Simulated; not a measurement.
# armchair GaN nanoribbon (N = 8, H edges): bands under strain, part 3 of 3

Wanted: the relaxed geometry and the bands of the armchair GaN nanoribbon (N = 8, H edges).

DFT PBE, plane waves, PAW; relaxation of a wire's period (the session's first sound run).

So far, band gap (eV): step 3 (the wire at its relaxed period) 2.50; step 4 (relaxing the atoms, period over the relaxed period 0.96, k-mesh …) 2.61; step 5 (relaxing the atoms, period over the relaxed period 0.98, k-mesh …) 2.57.

## 6. At a strained period, period over the relaxed period 1.02, k-mesh 1×1×11

Level of this step: DFT PBE, plane waves, PAW; relaxation at a fixed period.

The period is set to 1.02 times the relaxed one and the atoms relax within it: strain changes bond lengths and angles, which shifts the bands against each other. Against the first PBE run of this kind, the mesh along the wire has 11 points against 15.

The cell differs from the one that the last finished run ended in (c 5.458 → 5.681 Å).

Input file input.yaml:

```yaml
crystal:
  lattice:
    - [20.865, 0.0, 0.0]
    - [0.0, 7.0, 0.0]
    - [0.0, 0.0, 5.6811923185]
  atoms:
    - { symbol: Ga, position: [0.229406932, 0.5, 0.996463696] }
    - { symbol: Ga, position: [0.384334414, 0.5, 0.0036948] }
    - { symbol: Ga, position: [0.538200322, 0.5, 0.003429204] }
    - { symbol: Ga, position: [0.691696926, 0.5, 0.004416879] }
    - { symbol: "N", position: [0.234113265, 0.5, 0.325022094] }
    - { symbol: "N", position: [0.384927425, 0.5, 0.336601384] }
    - { symbol: "N", position: [0.538733111, 0.5, 0.336622993] }
    - { symbol: "N", position: [0.692787011, 0.5, 0.336956849] }
    - { symbol: H, position: [0.835605165, 0.5, 0.359558785] }
    - { symbol: H, position: [0.192063697, 0.5, 0.417954035] }
    - { symbol: Ga, position: [0.308303074, 0.5, 0.504416879] }
    - { symbol: Ga, position: [0.461799678, 0.5, 0.503429204] }
    - { symbol: Ga, position: [0.615665586, 0.5, 0.5036948] }
    - { symbol: Ga, position: [0.770593068, 0.5, 0.496463696] }
    - { symbol: "N", position: [0.307212989, 0.5, 0.836956849] }
    - { symbol: "N", position: [0.461266889, 0.5, 0.836622993] }
    - { symbol: "N", position: [0.615072575, 0.5, 0.836601384] }
    - { symbol: "N", position: [0.765886735, 0.5, 0.825022094] }
    - { symbol: H, position: [0.164394835, 0.5, 0.859558785] }
    - { symbol: H, position: [0.807936303, 0.5, 0.917954035] }
kpoints:
  mp_grid: { grid: [1, 1, 11] }
  band_path: { path: ["Γ", Z], npoints: 90 }
scf:
  occupations: { method: fermi_dirac, width: 0.05 }
hamiltonian:
  xc: pbe
relax:
  max_steps: 40
  f_tol: 0.02
output:
  stress: true
```

The run is started by

```console
$ dft run input.yaml --threads 4 --pin off --max-ram 16384MiB --backend cpu --events-out ev --progress --plain --runs-dir out
```

Numbers of over 12 decimals in the logs are rounded to 6 here.

The program printed:

```text
[...]
Crystal: 20 atoms, lattice volume = 829.767 Å³
Basis set: ecut = 420 eV, 16217 PW (Γ), exchange–correlation on 288×96×80 points (8 copies of the dense FFT grid, shifted against one another)
Bands: 94, of which v1, the nominal top of the filled ones, is band 74 counted from 1 (73 counted from 0)
Symmetry: 4 space group operations
[...]
- { symbol: Ga, position: [0.462120, 0.5, 0.504914] }
    - { symbol: Ga, position: [0.614652, 0.5, 0.505398] }
    - { symbol: Ga, position: [0.767892, 0.5, 0.498899] }
    - { symbol: N, position: [0.308926, 0.5, 0.834535] }
    - { symbol: N, position: [0.461590, 0.5, 0.834562] }
    - { symbol: N, position: [0.614110, 0.5, 0.834641] }
    - { symbol: N, position: [0.763120, 0.5, 0.822458] }
    - { symbol: H, position: [0.166266, 0.5, 0.869828] }
    - { symbol: H, position: [0.805837, 0.5, 0.909345] }
[key lines of the parts left out:]
SCF converged after 6 iterations
Free energy (F): -33400.838847 eV
Fermi energy:    -0.794497 eV
P = ⅓ Tr σ = -0.4534 GPa (-4.534 kbar)
```

Wall time 3 min (4 threads of Arm Neoverse V1, shared host); peak memory 4.2 GiB; 12 min of CPU time.

Relaxation path:

| step | energy less that of the first step (eV) | largest force component (eV/Å) |
| --- | --- | --- |
| 1 | 0.0000 | 0.4299 |
| 2 | -0.0405 | 0.2189 |
| 3 | -0.0544 | 0.0374 |
| 4 | -0.0546 | 0.0110 |

Forces are held to the 4 operations that the run works with; a distortion that breaks them can't arise in this run.

The atoms that moved most (Å):

| atom | dx | dy | dz | length |
| --- | --- | --- | --- | --- |
| H9 | -0.039 | 0.000 | 0.058 | 0.070 |
| H19 | 0.039 | 0.000 | 0.058 | 0.070 |
| H10 | 0.044 | 0.000 | -0.049 | 0.066 |
| H20 | -0.044 | 0.000 | -0.049 | 0.066 |
| N18 | -0.058 | 0.000 | -0.015 | 0.060 |
| N5 | 0.058 | 0.000 | -0.015 | 0.060 |
| Ga14 | -0.056 | 0.000 | 0.014 | 0.058 |
| Ga1 | 0.056 | 0.000 | 0.014 | 0.058 |

The relaxed structure:

```xyz
20
Lattice="20.8650 0.0000 0.0000 0.0000 7.0000 0.0000 0.0000 0.0000 5.6812" Properties=species:S:1:pos:R:3
Ga    4.8429    3.5000    5.6749
Ga    8.0403    3.5000    0.0307
Ga   11.2229    3.5000    0.0279
Ga   14.3988    3.5000    0.0349
N     4.9425    3.5000    1.8319
N     8.0516    3.5000    1.9012
N    11.2339    3.5000    1.9007
N    14.4193    3.5000    1.9006
H    17.3959    3.5000    2.1011
H     4.0512    3.5000    2.3256
Ga    6.4662    3.5000    2.8755
Ga    9.6421    3.5000    2.8685
Ga   12.8247    3.5000    2.8713
Ga   16.0221    3.5000    2.8343
N     6.4457    3.5000    4.7412
N     9.6311    3.5000    4.7413
N    12.8134    3.5000    4.7418
N    15.9225    3.5000    4.6725
H     3.4691    3.5000    4.9417
H    16.8138    3.5000    5.1662
```

The gap is 2.41 eV, against 2.50 eV under PBE at the relaxed period.

## 7. At a strained period, period over the relaxed period 1.04, k-mesh 1×1×11

The period is set to 1.04 times the relaxed one and the atoms relax within it: strain changes bond lengths and angles, which shifts the bands against each other. Against the first PBE run of this kind, the mesh along the wire has 11 points against 15.

The cell differs from the one that the last finished run ended in (c 5.681 → 5.793 Å).

Edit input.yaml of step 6 so:

```diff
@@ -4,3 +4,3 @@
     - [0.0, 7.0, 0.0]
-    - [0.0, 0.0, 5.6811923185]
+    - [0.0, 0.0, 5.7925882463]
   atoms:
```

The program printed:

```text
[...]
Crystal: 20 atoms, lattice volume = 846.036 Å³
Basis set: ecut = 420 eV, 16529 PW (Γ), exchange–correlation on 288×96×80 points (8 copies of the dense FFT grid, shifted against one another)
Bands: 94, of which v1, the nominal top of the filled ones, is band 74 counted from 1 (73 counted from 0)
Symmetry: 4 space group operations
[...]
- { symbol: Ga, position: [0.462382, 0.5, 0.505952] }
    - { symbol: Ga, position: [0.613732, 0.5, 0.506606] }
    - { symbol: Ga, position: [0.765373, 0.5, 0.501251] }
    - { symbol: N, position: [0.310436, 0.5, 0.832352] }
    - { symbol: N, position: [0.461890, 0.5, 0.832717] }
    - { symbol: N, position: [0.613275, 0.5, 0.832903] }
    - { symbol: N, position: [0.760573, 0.5, 0.820072] }
    - { symbol: H, position: [0.167940, 0.5, 0.880041] }
    - { symbol: H, position: [0.803915, 0.5, 0.901268] }
[key lines of the parts left out:]
SCF converged after 6 iterations
Free energy (F): -33400.594362 eV
Fermi energy:    -0.920902 eV
P = ⅓ Tr σ = -0.9791 GPa (-9.791 kbar)
```

The job ended after 3.2 min (4 threads; peak memory 4.2 GiB; 13 min of CPU time).

Relaxation path:

| step | energy less that of the first step (eV) | largest force component (eV/Å) |
| --- | --- | --- |
| 1 | 0.0000 | 0.7463 |
| 2 | -0.1452 | 0.3808 |
| 3 | -0.1902 | 0.0585 |
| 4 | -0.1908 | 0.0158 |

The run keeps the 4 symmetry operations that it works with, so distortions that break them were not tested.

The atoms that moved most (Å):

| atom | dx | dy | dz | length |
| --- | --- | --- | --- | --- |
| H9 | -0.074 | 0.000 | 0.119 | 0.140 |
| H19 | 0.074 | 0.000 | 0.119 | 0.140 |
| H10 | 0.084 | 0.000 | -0.097 | 0.128 |
| H20 | -0.084 | 0.000 | -0.097 | 0.128 |
| N5 | 0.111 | 0.000 | -0.029 | 0.115 |
| N18 | -0.111 | 0.000 | -0.029 | 0.115 |
| Ga14 | -0.109 | 0.000 | 0.028 | 0.112 |
| Ga1 | 0.109 | 0.000 | 0.028 | 0.112 |

Final coordinates:

```xyz
20
Lattice="20.8650 0.0000 0.0000 0.0000 7.0000 0.0000 0.0000 0.0000 5.7926" Properties=species:S:1:pos:R:3
Ga    4.8955    3.5000    5.7998
Ga    8.0595    3.5000    0.0383
Ga   11.2174    3.5000    0.0345
Ga   14.3694    3.5000    0.0438
N     4.9956    3.5000    1.8540
N     8.0690    3.5000    1.9284
N    11.2277    3.5000    1.9273
N    14.3878    3.5000    1.9252
H    17.3609    3.5000    2.2014
H     4.0913    3.5000    2.3244
Ga    6.4956    3.5000    2.9401
Ga    9.6476    3.5000    2.9308
Ga   12.8055    3.5000    2.9346
Ga   15.9695    3.5000    2.9035
N     6.4772    3.5000    4.8215
N     9.6373    3.5000    4.8236
N    12.7960    3.5000    4.8247
N    15.8694    3.5000    4.7503
H     3.5041    3.5000    5.0977
H    16.7737    3.5000    5.2207
```

The gap is 2.29 eV, against 2.50 eV under PBE at the relaxed period.

## 8. At a strained period, period over the relaxed period 1.06, k-mesh 1×1×11

The period is set to 1.06 times the relaxed one and the atoms relax within it: strain changes bond lengths and angles, which shifts the bands against each other. Against the first PBE run of this kind, the mesh along the wire has 11 points against 15.

The cell differs from the one that the last finished run ended in (c 5.793 → 5.904 Å).

Edit input.yaml of step 7 so:

```diff
@@ -4,3 +4,3 @@
     - [0.0, 7.0, 0.0]
-    - [0.0, 0.0, 5.7925882463]
+    - [0.0, 0.0, 5.9039841741]
   atoms:
```

The program printed:

```text
[...]
Crystal: 20 atoms, lattice volume = 862.306 Å³
Basis set: ecut = 420 eV, 16849 PW (Γ), exchange–correlation on 288×96×80 points (8 copies of the dense FFT grid, shifted against one another)
Bands: 94, of which v1, the nominal top of the filled ones, is band 74 counted from 1 (73 counted from 0)
Symmetry: 4 space group operations
[...]
- { symbol: Ga, position: [0.462613, 0.5, 0.506559] }
    - { symbol: Ga, position: [0.612946, 0.5, 0.507344] }
    - { symbol: Ga, position: [0.763092, 0.5, 0.503549] }
    - { symbol: N, position: [0.311701, 0.5, 0.830454] }
    - { symbol: N, position: [0.462139, 0.5, 0.831140] }
    - { symbol: N, position: [0.612557, 0.5, 0.831464] }
    - { symbol: N, position: [0.758261, 0.5, 0.817851] }
    - { symbol: H, position: [0.169398, 0.5, 0.890082] }
    - { symbol: H, position: [0.802188, 0.5, 0.893628] }
[key lines of the parts left out:]
SCF converged after 2 iterations
Free energy (F): -33400.190546 eV
Fermi energy:    -1.054344 eV
P = ⅓ Tr σ = -1.4905 GPa (-14.905 kbar)
```

Run time: 3.3 min. Hardware: 4 threads; peak memory 4.3 GiB; 13 min of CPU time.

Electronic bands along the path, in eV, zero at the Fermi level; v1 is the highest filled band, c1 the lowest empty one:

| point | v4 | v3 | v2 | v1 | c1 | c2 | c3 | c4 |
| --- | --- | --- | --- | --- | --- | --- | --- | --- |
| Γ | -1.43 | -1.26 | -1.17 | -1.10 | 1.05 | 2.01 | 3.04 | 3.23 |
| halfway | -1.60 | -1.59 | -1.31 | -1.23 | 1.73 | 2.32 | 2.97 | 3.36 |
| Z | -1.79 | -1.79 | -1.40 | -1.40 | 2.88 | 2.88 | 3.18 | 3.18 |

The gap is 2.14 eV, against 2.50 eV under PBE at the relaxed period.

## 9. The series together

Times are for 4 threads of Arm Neoverse V1, shared host. The runs compared:

| no. | period over the relaxed period | k-mesh | free energy less the lowest (eV) | pressure (GPa) | band gap (eV) | time | memory (GiB) |
| --- | --- | --- | --- | --- | --- | --- | --- |
| 1 | 0.96 | 1×1×12 | 0.2444 | 1.147 | 2.612 | 3.2 min | 4.0 |
| 2 | 0.98 | 1×1×11 | 3.90e-4 | 0.6151 | 2.569 | 3.2 min | 4.0 |
| 3 | 1.02 | 1×1×11 | 0 | -0.4534 | 2.411 | 3 min | 4.2 |
| 4 | 1.04 | 1×1×11 | 0.2445 | -0.9791 | 2.290 | 3.2 min | 4.2 |
| 5 | 1.06 | 1×1×11 | 0.6483 | -1.491 | 2.141 | 3.3 min | 4.3 |

## 10. What came out

- cell length, PBE: 5.570 Å
- gap, PBE: 2.50 eV
- gap, period scaled by 0.96: 2.61 eV
- gap, period scaled by 0.98: 2.57 eV
- gap, period scaled by 1.02: 2.41 eV
- gap, period scaled by 1.04: 2.29 eV
- gap, period scaled by 1.06: 2.14 eV

Under PBE the cell's length is 5.57 Å, and a gap of 2.50 eV makes it a semiconductor. Strain matters: under PBE the gap goes from 2.50 eV to 2.61 eV at 0.96 times the period, 2.57 eV at 0.98 times the period, 2.41 eV at 1.02 times the period, 2.29 eV at 1.04 times the period and 2.14 eV at 1.06 times the period.

[Logs are printed without paths, hosts, clocks, repeated set-up lines and the standing remarks that a program may print on its own settings, such as how far it seeks lower states.]

[Hosts, paths, dates, database ids (printed as entryN), source tags and the programs' standing remarks are cut or masked in the printed files.]
